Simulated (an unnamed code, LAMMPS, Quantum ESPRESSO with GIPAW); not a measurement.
# From local structure to NMR parameters in Si14H2O29

The model is an amorphous hydroxylated silica of 45 atoms, Si14H2O29, relaxed by DFT.

| atom | surroundings | further | mean bond (Å) | bridge angle (°) |
| --- | --- | --- | --- | --- |
| Si1 | Q4 | next 4 Si | 1.631 | 157 |
| Si2 | Q4 | next 4 Si | 1.628 | 152 |
| Si3 | Q4 | next 4 Si | 1.626 | 139 |
| Si4 | Q4 | next 4 Si | 1.628 | 139 |
| Si5 | Q4 | next 4 Si | 1.632 | 161 |
| Si6 | Q4 | next 4 Si | 1.632 | 131 |
| Si7 | Q4 | next 4 Si | 1.631 | 135 |
| Si8 | Q4 | next 4 Si | 1.615 | 147 |
| Si9 | Q3 | next 3 Si | 1.628 | 134 |
| Si10 | Q4 | next 4 Si | 1.632 | 156 |
| Si11 | Q4 | next 4 Si | 1.633 | 138 |
| Si12 | Q4 | next 4 Si | 1.626 | 155 |
| Si13 | Q4 | next 4 Si | 1.621 | 143 |
| Si14 | Q3 | next 3 Si | 1.634 | 132 |
| H15 | H of Si-OH | next anion at 1.81 Å | 0.976 | - |
| H16 | H of Si-OH | next anion at 1.76 Å | 0.980 | - |
| O17 | bridging Si-O-Si | - | 1.640 | 125 |
| O18 | bridging Si-O-Si | - | 1.635 | 123 |
| O19 | bridging Si-O-Si | - | 1.616 | 167 |
| O20 | bridging Si-O-Si | - | 1.631 | 125 |
| O21 | bridging Si-O-Si | - | 1.626 | 125 |
| O22 | bridging Si-O-Si | - | 1.620 | 138 |
| O23 | bridging Si-O-Si | - | 1.619 | 143 |
| O24 | Si-OH | - | 1.620 | - |
| O25 | bridging Si-O-Si | - | 1.633 | 128 |
| O26 | bridging Si-O-Si | - | 1.629 | 129 |
| O27 | bridging Si-O-Si | - | 1.631 | 139 |
| O28 | bridging Si-O-Si | - | 1.622 | 173 |
| O29 | bridging Si-O-Si | - | 1.631 | 154 |
| O30 | bridging Si-O-Si | - | 1.611 | 143 |
| O31 | bridging Si-O-Si | - | 1.622 | 140 |
| O32 | bridging Si-O-Si | - | 1.640 | 127 |
| O33 | bridging Si-O-Si | - | 1.654 | 146 |
| O34 | bridging Si-O-Si | - | 1.621 | 148 |
| O35 | bridging Si-O-Si | - | 1.639 | 143 |
| O36 | bridging Si-O-Si | - | 1.642 | 129 |
| O37 | bridging Si-O-Si | - | 1.625 | 174 |
| O38 | bridging Si-O-Si | - | 1.625 | 145 |
| O39 | bridging Si-O-Si | - | 1.622 | 169 |
| O40 | bridging Si-O-Si | - | 1.639 | 130 |
| O41 | Si-OH | - | 1.618 | - |
| O42 | bridging Si-O-Si | - | 1.637 | 142 |
| O43 | bridging Si-O-Si | - | 1.632 | 165 |
| O44 | bridging Si-O-Si | - | 1.619 | 161 |
| O45 | bridging Si-O-Si | - | 1.616 | 176 |

**Question.** What NMR parameters does DFT with PBE give for these sites (GIPAW shieldings, PAW field gradients)?

Shifts follow from reference lines fitted to measured solids with this functional and these files. 17O: δ = (263.5 − σ) / 1.182, zero at liquid water, fitted to 7 measured sites in Al2O3, Li2SO4·H2O, MgO, Na2Si2O5 and SiO2, with a scatter of 5.0 ppm (standard error over the points kept); 29Si: δ = (307.6 − σ) / 1.246, zero at TMS, fitted to 11 measured sites in Al2Si2O5(OH)4, Al2SiO5, BaSiO3, Li2Si2O5, LiAlSi2O6, Mg3Si4O10(OH)2, Na2Si2O5, SiO2 and SrLi2SiO4 and others, with a scatter of 1.4 ppm (standard error over the points kept). Those crystals were relaxed in atoms and cell by the unnamed code on the PAW set used for this model (soft_1). The σ that goes into the lines is σ_iso plus the shape term of a spherical sample, 7.3 ppm here. No line is used for 1H: its fit to 5 measured sites scatters by 1.0 ppm, over our bar. The silicon line rests on four-coordinate oxides alone. Of the shifts, some of 29Si (fitted from -108.5 to -68 ppm) lie beyond the fitted range, where the error can exceed the scatter.

σ_iso holds no macroscopic shape term. C_Q is for 17O and 2H.

| atom | σ_iso (ppm) | span (ppm) | δ_iso (ppm) | C_Q (MHz) | η_Q |
| --- | --- | --- | --- | --- | --- |
| Si1 | 443.3 | 16.1 | -114.8 | - | - |
| Si2 | 438.7 | 34.9 | -111.1 | - | - |
| Si3 | 424.0 | 37.6 | -99.3 | - | - |
| Si4 | 428.6 | 8.5 | -103.0 | - | - |
| Si5 | 448.0 | 10.0 | -118.6 | - | - |
| Si6 | 415.6 | 14.0 | -92.6 | - | - |
| Si7 | 424.2 | 21.7 | -99.5 | - | - |
| Si8 | 435.2 | 16.7 | -108.3 | - | - |
| Si9 | 414.8 | 38.7 | -91.9 | - | - |
| Si10 | 442.8 | 22.4 | -114.4 | - | - |
| Si11 | 427.0 | 24.0 | -101.7 | - | - |
| Si12 | 441.7 | 31.1 | -113.5 | - | - |
| Si13 | 431.9 | 27.5 | -105.7 | - | - |
| Si14 | 411.3 | 32.2 | -89.1 | - | - |
| H15 | 17.56 | 28.5 | - | 0.266 | 0.07 |
| H16 | 17.45 | 30.9 | - | 0.254 | 0.09 |
| O17 | 197.5 | - | 49.6 | -5.41 | 0.43 |
| O18 | 190.9 | - | 55.2 | -5.20 | 0.41 |
| O19 | 201.3 | - | 46.4 | -6.60 | 0.05 |
| O20 | 201.0 | - | 46.7 | -5.27 | 0.58 |
| O21 | 198.1 | - | 49.1 | -5.44 | 0.67 |
| O22 | 206.9 | - | 41.7 | -5.75 | 0.39 |
| O23 | 203.3 | - | 44.8 | -6.07 | 0.24 |
| O24 | 219.0 | - | 31.5 | -7.36 | 0.71 |
| O25 | 201.6 | - | 46.2 | -5.98 | 0.41 |
| O26 | 199.2 | - | 48.2 | -5.40 | 0.42 |
| O27 | 201.0 | - | 46.7 | -6.20 | 0.19 |
| O28 | 227.6 | - | 24.2 | -7.12 | 0.02 |
| O29 | 207.8 | - | 40.9 | -6.60 | 0.05 |
| O30 | 204.7 | - | 43.5 | -5.61 | 0.28 |
| O31 | 206.7 | - | 41.8 | -5.69 | 0.32 |
| O32 | 195.0 | - | 51.8 | -5.44 | 0.42 |
| O33 | 197.7 | - | 49.5 | -6.44 | 0.35 |
| O34 | 200.8 | - | 46.9 | -6.60 | 0.17 |
| O35 | 211.7 | - | 37.7 | -6.59 | 0.19 |
| O36 | 184.4 | - | 60.7 | -5.46 | 0.42 |
| O37 | 217.1 | - | 33.0 | -7.07 | 0.08 |
| O38 | 199.9 | - | 47.7 | -6.11 | 0.28 |
| O39 | 213.8 | - | 35.8 | -6.92 | 0.09 |
| O40 | 203.3 | - | 44.8 | -5.83 | 0.38 |
| O41 | 226.4 | - | 25.2 | -7.63 | 0.63 |
| O42 | 200.0 | - | 47.5 | -5.82 | 0.43 |
| O43 | 222.6 | - | 28.4 | -7.17 | 0.04 |
| O44 | 220.3 | - | 30.4 | -6.83 | 0.05 |
| O45 | 204.6 | - | 43.6 | -7.03 | 0.06 |

The mean 29Si shift falls with the number of bridging anions, by 16 ppm per bridge from Q3 to Q4, the order on which Qn assignments rest, though with so few atoms angles weigh in as well. Over the 12 sites of class Q4, δ_iso falls with the mean bridging angle, by 0.79 ppm for each degree (correlation -0.99). A cell this small, quenched at 100 K/ps, samples local units but gives no reliable shares of them. The protons were placed by hand on the quenched network, which was not melted with them. In tests on four oxide crystals this set-up gave field gradients 4 to 9 % above those of a second PAW code at oxygen, and 6 % below at Al in corundum. Shieldings of H without the shape term lie 7.3 ppm below those of a spherical sample. Hydrogen's values are less sure: it is a fixed classical nucleus here, and the bulk susceptibility matters on its narrow scale. The response used a single k-point, (¼, ¼, ¼). In tests on three oxide cells of about 25 atoms that left errors of 1 to 3.5 ppm on Si and Al, under 1 ppm on B, Li and H and 5 to 12 ppm on O (r.m.s., against a shifted 2×2×2 mesh); other nuclei were not tested. Spans missed by up to 10 ppm on Si and Al and by tens of ppm on O, so none are given for anions.

Wall times in the study that this comes from, which may hold more runs than are used here (PBE, Si14H2O29, 45 atoms), on shared hosts:

| program | run | k-mesh | cutoff | hardware | wall time |
| --- | --- | --- | --- | --- | --- |
| unnamed code | SCF and fields at the nuclei | 2×2×2 | 420 eV | 4 threads of Arm Neoverse V1 | 30 s |

Each time is that of one step. Some steps read the files of earlier runs, which need not all be listed here.

[Hosts, paths, dates, database ids (printed as entryN), source tags and the programs' standing remarks are cut or masked in the printed files.]

[Where a shifted k mesh is named, it is that of the shielding runs; field gradients and relaxations by the unnamed code can have run on the unshifted mesh.]

[This study's Quantum ESPRESSO runs used a patched development version (8.0dev).]
